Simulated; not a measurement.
# GeCl2 (built on the sites of a database entry of GeI2): from the cell to its phonons

Task: relax GeCl2 (built on the sites of a database entry of GeI2), then find its harmonic phonons.

Method: DFT PBEsol, scalar-relativistic, plane waves, PAW.

Report form: the programs' logs are mostly left out.

The structure was built from a prototype and need not be the compound's stable phase.

## (1) Starting point

It takes space group P-6m2 (No. 187, hexagonal). Conventional cell: a = 3.508 Å, b = 3.508 Å, c = 5.683 Å, α = 90.00°, β = 90.00°, γ = 120.00°. Nearest to Ge lie 6 Cl at 2.47 Å. Nearest to Cl lie 3 Ge at 2.47 Å. Farther neighbours and most contacts between anions are not listed.

As a file:

```cif
data_structure
_symmetry_space_group_name_H-M 'P-6m2'
_symmetry_Int_Tables_number 187
_cell_length_a 3.5083
_cell_length_b 3.5083
_cell_length_c 5.6829
_cell_angle_alpha 90.000
_cell_angle_beta 90.000
_cell_angle_gamma 120.000
_cell_volume 60.58
loop_
_atom_site_label
_atom_site_type_symbol
_atom_site_symmetry_multiplicity
_atom_site_Wyckoff_symbol
_atom_site_fract_x
_atom_site_fract_y
_atom_site_fract_z
_atom_site_occupancy
Ge1 Ge 1 a 0.00000 0.00000 0.00000 1
Cl1 Cl 2 h 0.33333 0.66667 0.25000 1
```

## (2) Rough relaxation

The start is far from rest, so a relaxation with loose tolerances brings it close first.

input.yaml reads:

```yaml
crystal:
  lattice:
    - [3.50829, 0.0, 0.0]
    - [-1.75415, 3.03827, 0.0]
    - [0.0, 0.0, 5.68292]
  atoms:
    - { symbol: Ge, position: [0.0, 0.0, 0.0] }
    - { symbol: Cl, position: [0.3333333333, 0.6666666667, 0.25] }
    - { symbol: Cl, position: [0.3333333333, 0.6666666667, 0.75] }
kpoints:
  mp_grid: { grid: [6, 6, 4] }
hamiltonian:
  xc: pbesol
scf:
  occupations: { method: gaussian, width: 0.1 }
output:
  forces: true
  stress: true
  eigenvalues: true
relax:
  adjacent_minimum: "off"
  f_tol: 0.05
  max_steps: 80
  cell: { stress_tol: 0.5 }
```

Command:

```sh
dft run input.yaml --threads 4 --pin off --max-ram 7168MiB --backend cpu --events-out ev --progress --plain --runs-dir out
```

Wall time 10 s (4 threads of Arm Neoverse V1, shared host); peak memory 0.4 GiB; 36 s of CPU time.

Step by step:

```tsv
step	energy less that of the first step (eV)	largest force component (eV/Å)	pressure (GPa)	volume (Å³)
1	0.0000	1.9162	20.02	60.58
2	-0.6827	0.4007	9.32	65.85
3	-0.9382	0.1748	4.22	71.19
4	-1.0324	0.0740	0.87	76.28
5	-1.0512	0.0112	-0.04	79.84
6*	-1.0729	0.0121	0.44	79.84
7	-1.0854	0.0024	0.17	82.70
8	-1.0871	0.0020	0.09	83.96
9	-1.0878	0.0092	0.05	85.46
10*	-1.0884	0.0091	0.06	85.46
```

Relaxation steps marked * repeat the geometry before them on a plane-wave basis chosen anew for their cell, so energy and pressure can jump there.

Forces are held to the 12 operations that the run works with; a distortion that breaks them can't arise in this run.

```tsv
cell as run	before	after	change
a (Å)	3.508	3.703	+5.5 %
b (Å)	3.508	3.703	+5.5 %
c (Å)	5.683	7.196	+26.6 %
volume (Å³/atom)	20.19	28.49	+41.1 %
```

The atoms that moved most (Å, as changes of fractional coordinates times the final cell):

```tsv
atom	dx	dy	dz	length
Cl3	0.000	0.000	0.170	0.170
Cl2	0.000	0.000	-0.170	0.170
```

Final coordinates:

```cif
data_structure
_symmetry_space_group_name_H-M 'P 1'
_symmetry_Int_Tables_number 1
_cell_length_a 3.7030
_cell_length_b 3.7030
_cell_length_c 7.1962
_cell_angle_alpha 90.000
_cell_angle_beta 90.000
_cell_angle_gamma 120.000
_cell_volume 85.46
loop_
_atom_site_label
_atom_site_type_symbol
_atom_site_fract_x
_atom_site_fract_y
_atom_site_fract_z
_atom_site_occupancy
Ge1 Ge 0.00000 0.00000 0.00000 1
Cl2 Cl 0.33333 0.66667 0.22644 1
Cl3 Cl 0.33333 0.66667 0.77356 1
```

A gap read on the k-mesh alone can miss the band edges.

This step gave:

```
pressure           : 0.05747 GPa
gap on the k-mesh  : 2.609 eV
volume per atom    : 28.49 Å³
direct gap on mesh : 2.935 eV
```

In this step the volume went from 20.19 to 28.49 Å³/atom.

## (3) Bringing the structure to rest

The cell and atoms are relaxed, since residual forces and stress would shift the frequencies.

input.yaml reads:

```yaml
crystal:
  lattice:
    - [3.7029892209, 3.047e-06, 0.0]
    - [-1.8514972492, 3.2068812118, 0.0]
    - [0.0, 0.0, 7.1962487452]
  atoms:
    - { symbol: Ge, position: [0.0, 0.0, 0.0] }
    - { symbol: Cl, position: [0.3333333333, 0.6666666667, 0.2264350537] }
    - { symbol: Cl, position: [0.3333333333, 0.6666666667, 0.7735649463] }
kpoints:
  mp_grid: { grid: [6, 6, 4] }
hamiltonian:
  xc: pbesol
scf:
  occupations: { method: gaussian, width: 0.02 }
output:
  forces: true
  stress: true
  eigenvalues: true
relax:
  adjacent_minimum: "off"
  f_tol: 0.005
  max_steps: 80
  cell: { stress_tol: 0.05 }
```

It took 6.9 s on 4 threads; peak memory 0.4 GiB.

Relaxation path:

```tsv
step	energy less that of the first step (eV)	largest force component (eV/Å)	pressure (GPa)	volume (Å³)
1	0.0000	0.0091	0.06	85.46
2	-0.0001	0.0115	-0.01	85.58
3	-0.0001	0.0097	-0.02	85.83
4	-0.0003	0.0001	-0.01	86.97
5	-0.0003	0.0002	-0.01	87.26
6*	-0.0004	0.0002	-0.01	87.26
```

Relaxation steps marked * repeat the geometry before them on a plane-wave basis chosen anew for their cell, so energy and pressure can jump there.

The run keeps the 12 symmetry operations that it works with, so distortions that break them were not tested.

```tsv
conventional cell, symmetrised	before	after	change
a (Å)	3.703	3.703	+0.0 %
b (Å)	3.703	3.703	+0.0 %
c (Å)	7.196	7.348	+2.1 %
volume (Å³/atom)	28.49	29.09	+2.1 %
```

The atoms that moved most (Å, as changes of fractional coordinates times the final cell):

```tsv
atom	dx	dy	dz	length
Cl2	0.000	0.000	-0.033	0.033
Cl3	0.000	0.000	0.033	0.033
```

The relaxed structure:

```
Ge Cl
1.0
     3.70321    0.00000    0.00000
    -1.85161    3.20707    0.00000
     0.00000    0.00000    7.34751
Ge Cl
1 2
Cartesian
  0.0000 0.0000 0.0000
  0.0000 2.1380 1.6312
  0.0000 2.1380 5.7163
```

This step gave:

- pressure: -0.005688 GPa
- gap on the k-mesh: 2.637 eV
- volume per atom: 29.09 Å³

In this step the volume went from 28.49 to 29.09 Å³/atom.

## (4) Tight relaxation

Phonons need a cell at rest on their own settings, so the relaxation is repeated with tight tolerances on forces and stress on the k mesh and occupations of the first response run.

input.yaml reads:

```yaml
crystal:
  lattice:
    - [3.7032055075, 3.0472e-06, 0.0]
    - [-1.8516053927, 3.2070685214, 0.0]
    - [0.0, 0.0, 7.3475103334]
  atoms:
    - { symbol: Ge, position: [0.0, 0.0, 0.0] }
    - { symbol: Cl, position: [0.3333333333, 0.6666666667, 0.2220071597] }
    - { symbol: Cl, position: [0.3333333333, 0.6666666667, 0.7779928403] }
kpoints:
  mp_grid: { grid: [6, 6, 4] }
hamiltonian:
  xc: pbesol
scf:
  occupations: { method: fixed }
output:
  forces: true
  stress: true
  eigenvalues: true
  write_density: true
  write_potential: true
  elf: true
  volumetric_format: npy
relax:
  adjacent_minimum: "off"
  f_tol: 0.001
  max_steps: 60
  cell: { stress_tol: 0.01 }
```

Run time: 10 s. Hardware: 4 threads; peak memory 0.4 GiB; 38 s of CPU time.

Step by step:

```tsv
step	energy less that of the first step (eV)	largest force component (eV/Å)	pressure (GPa)	volume (Å³)
1	0.0000	0.0001	-0.01	87.26
2	0.0000	0.0013	0.00	87.23
3	0.0000	0.0028	0.02	87.23
4	0.0000	0.0001	0.00	87.24
5	0.0000	0.0006	0.00	87.26
6	0.0000	0.0014	0.01	87.32
7	0.0000	0.0006	0.00	87.37
8	0.0000	0.0000	0.00	87.42
9*	0.0000	0.0000	0.00	87.42
```

Relaxation steps marked * repeat the geometry before them on a plane-wave basis chosen anew for their cell, so energy and pressure can jump there. Relaxation step 3 was tried and not accepted.

Forces are held to the 12 operations that the run works with; a distortion that breaks them can't arise in this run.

```tsv
conventional cell, symmetrised	before	after	change
a (Å)	3.703	3.702	-0.0 %
b (Å)	3.703	3.702	-0.0 %
c (Å)	7.348	7.364	+0.2 %
volume (Å³/atom)	29.09	29.14	+0.2 %
```

Final coordinates:

```cif
data_structure
_symmetry_space_group_name_H-M 'P 1'
_symmetry_Int_Tables_number 1
_cell_length_a 3.7024
_cell_length_b 3.7024
_cell_length_c 7.3641
_cell_angle_alpha 90.000
_cell_angle_beta 90.000
_cell_angle_gamma 120.000
_cell_volume 87.42
loop_
_atom_site_label
_atom_site_type_symbol
_atom_site_fract_x
_atom_site_fract_y
_atom_site_fract_z
_atom_site_occupancy
Ge1 Ge 0.00000 0.00000 0.00000 1
Cl2 Cl 0.33333 0.66667 0.22155 1
Cl3 Cl 0.33333 0.66667 0.77845 1
```

Numbers from this step:

* pressure: -3.46e-5 GPa
* gap on the k-mesh: 2.638 eV
* volume per atom: 29.14 Å³
* direct gap on mesh: 2.934 eV

Electrostatic potential energy in the ac plane at fractional y = 0.667, with atoms of Cl within 0.2 Å of it. With pseudopotentials it is smooth inside the atoms' cores, unlike the true potential.

Ten even steps from '_' (-49 eV) to '@' (9 eV), each cell a mean:
```
%%@@@@@@@@@@@@@@@@%%%%%%%%%%
%%@@@@@@%%%%@@@@@@@@%%%%%%%%
@@@@%%**++++**%%@@@@@@@@@@@@
@@%%**::....::++%%@@@@@@@@@@
@@##==________--##@@@@@@@@@@
@@##==________--##@@@@@@@@@@
@@%%**::....::++%%@@@@@@@@@@
@@@@%%##++++##%%@@@@@@@@@@@@
@@@@@@@@%%%%@@@@@@@@@@@@@@@@
@@@@@@@@@@@@@@@@@@@@@@@@@@@@
@@@@@@@@@@@@@@@@@@@@@@@@@@@@
@@@@@@@@@@@@@@@@@@@@@@@@@@@@
@@@@@@@@@@@@@@@@@@@@@@@@@@@@
@@@@@@@@@@@@@@@@@@@@@@@@@@@@
@@@@@@@@@@@@@@@@@@@@@@@@@@@@
@@@@@@%%####%%%%@@@@@@@@@@@@
@@@@##==::::==##%%@@@@@@@@@@
@@%%==..____..==%%@@@@@@@@@@
@@##==________--##@@@@@@@@@@
@@%%++..____..==%%@@@@@@@@@@
@@%%##++==--++##%%@@@@@@@@@@
@@@@@@%%%%%%%%%%@@@@%%%%%%%%
%%@@@@@@@@@@@@@@@@%%%%%%%%%%
%%@@@@@@@@@@@@@@@@%%%%####%%
```
Columns run along a (3.7 Å; values clipped at the 3rd and 97th percentile), rows up along c (7.4 Å). Atoms in or near the plane, at fractional coordinates: Cl at (0.33, 0.22), Cl at (0.33, 0.78).

ELF in the ac plane at fractional y = 0.667, with atoms of Cl within 0.2 Å of it. It is the smooth field of the valence electrons, not physical close to the nuclei.

Values, 24 rows by 14 columns, each cell a mean:
```
0.25 0.18 0.17 0.21 0.24 0.24 0.21 0.17 0.17 0.24 0.34 0.41 0.40 0.35
0.24 0.30 0.44 0.58 0.63 0.64 0.58 0.46 0.30 0.23 0.27 0.33 0.33 0.28
0.34 0.57 0.75 0.82 0.83 0.83 0.82 0.77 0.59 0.33 0.20 0.19 0.19 0.20
0.50 0.75 0.84 0.82 0.74 0.73 0.82 0.85 0.76 0.50 0.23 0.10 0.10 0.19
0.64 0.82 0.85 0.71 0.44 0.42 0.71 0.84 0.83 0.63 0.29 0.07 0.07 0.24
0.67 0.83 0.86 0.74 0.51 0.48 0.73 0.85 0.83 0.67 0.32 0.06 0.06 0.26
0.64 0.81 0.87 0.86 0.81 0.81 0.86 0.87 0.82 0.64 0.29 0.04 0.04 0.23
0.54 0.74 0.84 0.88 0.89 0.89 0.88 0.85 0.75 0.53 0.21 0.03 0.03 0.16
0.38 0.60 0.74 0.82 0.84 0.84 0.82 0.75 0.61 0.38 0.13 0.02 0.02 0.09
0.17 0.32 0.46 0.57 0.61 0.62 0.57 0.48 0.33 0.17 0.05 0.01 0.01 0.03
0.03 0.07 0.12 0.16 0.19 0.19 0.16 0.12 0.07 0.03 0.01 0.00 0.00 0.01
0.00 0.01 0.01 0.01 0.01 0.01 0.01 0.01 0.01 0.00 0.00 0.00 0.00 0.00
0.01 0.02 0.04 0.05 0.06 0.06 0.05 0.04 0.02 0.01 0.00 0.00 0.00 0.00
0.11 0.23 0.35 0.45 0.50 0.50 0.45 0.37 0.24 0.11 0.03 0.01 0.01 0.02
0.30 0.51 0.66 0.75 0.78 0.79 0.75 0.68 0.52 0.30 0.09 0.01 0.01 0.07
0.49 0.71 0.82 0.87 0.89 0.89 0.87 0.83 0.72 0.49 0.19 0.02 0.02 0.14
0.61 0.79 0.87 0.88 0.86 0.86 0.88 0.87 0.80 0.61 0.27 0.04 0.04 0.21
0.67 0.83 0.86 0.78 0.62 0.61 0.78 0.86 0.83 0.67 0.32 0.05 0.05 0.25
0.66 0.83 0.85 0.70 0.41 0.38 0.69 0.84 0.83 0.65 0.31 0.07 0.07 0.25
0.56 0.79 0.85 0.78 0.64 0.63 0.78 0.85 0.80 0.56 0.25 0.08 0.08 0.21
0.39 0.64 0.79 0.83 0.82 0.82 0.83 0.81 0.66 0.38 0.20 0.15 0.16 0.19
0.26 0.39 0.59 0.72 0.76 0.76 0.72 0.61 0.40 0.25 0.24 0.28 0.28 0.25
0.24 0.20 0.23 0.31 0.35 0.36 0.31 0.24 0.19 0.24 0.32 0.39 0.39 0.33
0.26 0.16 0.10 0.09 0.09 0.09 0.09 0.10 0.15 0.26 0.37 0.42 0.42 0.37
```
Columns run along a (3.7 Å), rows up along c (7.4 Å). Atoms in or near the plane, at fractional coordinates: Cl at (0.33, 0.22), Cl at (0.33, 0.78).

Valence density in the ac plane at fractional y = 0.667, with atoms of Cl within 0.2 Å of it. It is the smooth field of the valence electrons, not physical close to the nuclei.

Ten even steps from '_' (0.0 e/Å³) to '@' (1.7 e/Å³), each cell a mean:
```
________....________........
__....::::::::....____....__
....--++****++--::..________
..--**@@@@@@@@**--..________
..--%%@@====@@%%==..________
..--##@@====@@%%==..________
..::++@@@@@@@@**::..________
__..::++****++--..__________
____....::::....____________
____________________________
____________________________
____________________________
____________________________
____________________________
______........______________
__..::--====--::..__________
__::==%%@@@@%%++::__________
..--##@@****@@%%--..________
..==%%@@--::%%%%==..________
..--##@@%%%%@@##--..________
..::==**%%%%**==::..________
....::--------::....________
______........______........
____________________........
```
Columns run along a (3.7 Å), rows up along c (7.4 Å). Atoms in or near the plane, at fractional coordinates: Cl at (0.33, 0.22), Cl at (0.33, 0.78).

The largest force component left is 0.0067 meV/Å and the pressure is 0.000 GPa, within the tolerances set. The cell now holds 29.14 Å³/atom.

## (5) Modes at Γ

The zone centre comes first: it holds the modes that light can see, as far as symmetry allows. The response to a homogeneous field gives the Born charges and the dielectric tensor, and its change with displacement the Raman tensors.

input.yaml reads:

```yaml
crystal:
  lattice:
    - [3.7024191924, 3.0466e-06, 0.0]
    - [-1.8512122346, 3.2063875528, 0.0]
    - [0.0, 0.0, 7.3641441205]
  atoms:
    - { symbol: Ge, position: [0.0, 0.0, 0.0] }
    - { symbol: Cl, position: [0.3333333333, 0.6666666667, 0.2215511857] }
    - { symbol: Cl, position: [0.3333333333, 0.6666666667, 0.7784488143] }
kpoints:
  mp_grid: { grid: [6, 6, 4] }
hamiltonian:
  xc: pbesol
scf:
  occupations: { method: fixed }
output:
  eigenvalues: true
phonons:
  method: dfpt
  dielectric: true
  rigid_motions: translations
  raman: true
```

Wall time 4.3 min (4 threads); peak memory 1.6 GiB; 17 min of CPU time.

This step gave:

```
sum-rule residual before enforcement                    : 2.78e-4 eV/Å²
miss of the charge sum rule                             : 0.001160 e
estimated error of the dielectric tensor                : 0.01211
estimated error of the Born charges                     : 0.01500 e
point group                                             : -6m2
highest optical mode at the zone centre (no LO-TO term) : 266.1 cm⁻¹
lowest optical zone-centre mode                         : 82.33 cm⁻¹
mean high-frequency dielectric constant                 : 3.988
largest Born charge (third of the trace)                : 2.811 e
mean static dielectric constant                         : 23.57
top of the zone-centre spectrum with the field          : 284.6 cm⁻¹
```

Without the LO-TO term. Patterns of degenerate modes are one choice out of their space. The modes at Γ (shares of kinetic energy by element, %):

```tsv
mode	frequency (cm⁻¹)	symmetry	Ge %	Cl %
1	0.0	acoustic	51	49
2	0.0	acoustic	51	49
3	0.0	acoustic	51	49
4	82.3	E'	49	51
5	82.3	E'	49	51
6	103.3	E''	0	100
7	103.3	E''	0	100
8	231.7	A1'	0	100
9	266.1	A2''	49	51
```

Displacements in mode 4 (82.3 cm⁻¹), the largest set to 1:
```
Ge1  0.00  0.98  0.00
Cl2  0.00 -1.00  0.00
Cl3  0.00 -1.00  0.00
```

Displacements in mode 9 (266.1 cm⁻¹), the largest set to 1:
```
Ge1  0.00  0.00  0.98
Cl2  0.00  0.00 -1.00
Cl3  0.00  0.00 -1.00
```

Optical modes at the zone centre, without and with the macroscopic field of the longitudinal modes; each column is sorted by frequency, so a row need not hold one and the same mode. Modes with and without the field, by row:

```tsv
rank among optical modes	no field (cm⁻¹)	q along (1, 0, 0) (cm⁻¹)	q along (0, 0, 1) (cm⁻¹)
1	82.3	82.3	82.3
2	82.3	103.3	82.3
3	103.3	103.3	103.3
4	103.3	222.8	103.3
5	231.7	231.7	231.7
6	266.1	266.1	284.6
```

Born charge (rows field, columns displacement) (e), principal values of the symmetric part by kind of site:

```tsv
atom	atoms with these values	low	middle	high	mean
Ge1	1	1.33	3.55	3.55	2.81
Cl2	2	-1.78	-1.78	-0.67	-1.41
```

In full for Ge1:

```
3.55 0.00 0.00
0.00 3.55 0.00
0.00 0.00 1.33
```

High-frequency dielectric tensor:

```
4.61 0.00 0.00
0.00 4.61 0.00
0.00 0.00 2.74
```

Static dielectric tensor (ions relaxed, fixed cell):

```
33.79  0.00  0.00
 0.00 33.79  0.00
 0.00  0.00  3.14
```

Transverse modes. Lines of the infrared spectrum (strongest = 100):

```tsv
position (cm⁻¹)	label	relative intensity
82	E'	100
103	E''	0.0
232	A1'	0.0
266	A2''	7.1
```

Activity x (w_L - w)^4 (n + 1)/w, 532 nm, 300 K; modes without the macroscopic field alone. Raman lines, with heights relative to the strongest:

```tsv
position (cm⁻¹)	label	relative intensity
82	E'	100
103	E''	0.3
232	A1'	7.9
266	A2''	0.0
```

Static second-order susceptibility (pm/V), twice the coefficient d of second-harmonic generation. Second order susceptibility, by row:

```tsv
field along	xx	yy	zz	yz	xz	xy
x	0	0	0	0	0	-34.63
y	-34.63	34.63	0	0	0	0
z	0	0	0	0	0	0
```

Before it was imposed, the acoustic sum rule was missed by 2.8e-4 eV/Å² and the charge sum rule by 0.0012 e. Small misses are needed for a sound result but don't prove that mesh and cutoff are converged. The lowest optical mode is real, 82.3 cm⁻¹.

(Continued in part 2 of 2.)

[Logs are printed without paths, hosts, clocks, repeated set-up lines and the standing remarks that a program may print on its own settings, such as how far it seeks lower states.]

[Hosts, paths, dates, database ids (printed as entryN), source tags and the programs' standing remarks are cut or masked in the printed files.]
